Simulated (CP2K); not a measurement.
Two runs for the S L₂,₃ edge of methyl thiocyanate. Run A: CP2K XAS_TDP, all-electron GAPW, PBEh(45%), aug-cc-pVDZ, TDA, ZORA, spin–orbit coupling. Run B differs in one setting.

First lines with a strength over 0.0003. A:

```
              atom  energy (eV)  states  strength, one atom
S2 (bonded to 2 C)       164.07       1              0.0017
                         164.32       1              0.0018
                         165.04       1              0.0004
                         165.06       1              0.0005
                         165.15       1              0.0022
```

B:

```
              atom  energy (eV)  states  strength, one atom
S2 (bonded to 2 C)       166.83       1              0.0018
                         167.10       1              0.0020
                         167.90       1              0.0007
                         167.91       1              0.0012
                         167.95       1              0.0018
```

Which was it: the functional, the basis, GW2X switched on?

The functional (functional from PBEh(45%) to PBEh(60%); the lines alone don't name the new value). A functional moves all lines by electronvolts and changes their spacings and strengths. The lowest line over the strength cut lies at 166.83 eV, against 164.07 eV (PBEh(45%), aug-cc-pVDZ).

Measured cost of the runs behind these results (CP2K, core-level spectrum, C2H3NS, 7 atoms, basis aug-cc-pVDZ), all on 2 threads of Arm Neoverse V1, shared host:

| level | wall time |
| --- | --- |
| PBEh(45%), all-electron | 47 s |
| PBEh(60%), all-electron | 48 s |

[Banner, clock and machine lines of the logs are left out without a mark of their own.]

[Logs are printed without paths, hosts, clocks, repeated set-up lines and the standing remarks that a program may print on its own settings, such as how far it seeks lower states.]

[Hosts, paths, dates, database ids (printed as entryN), source tags and the programs' standing remarks are cut or masked in the printed files.]
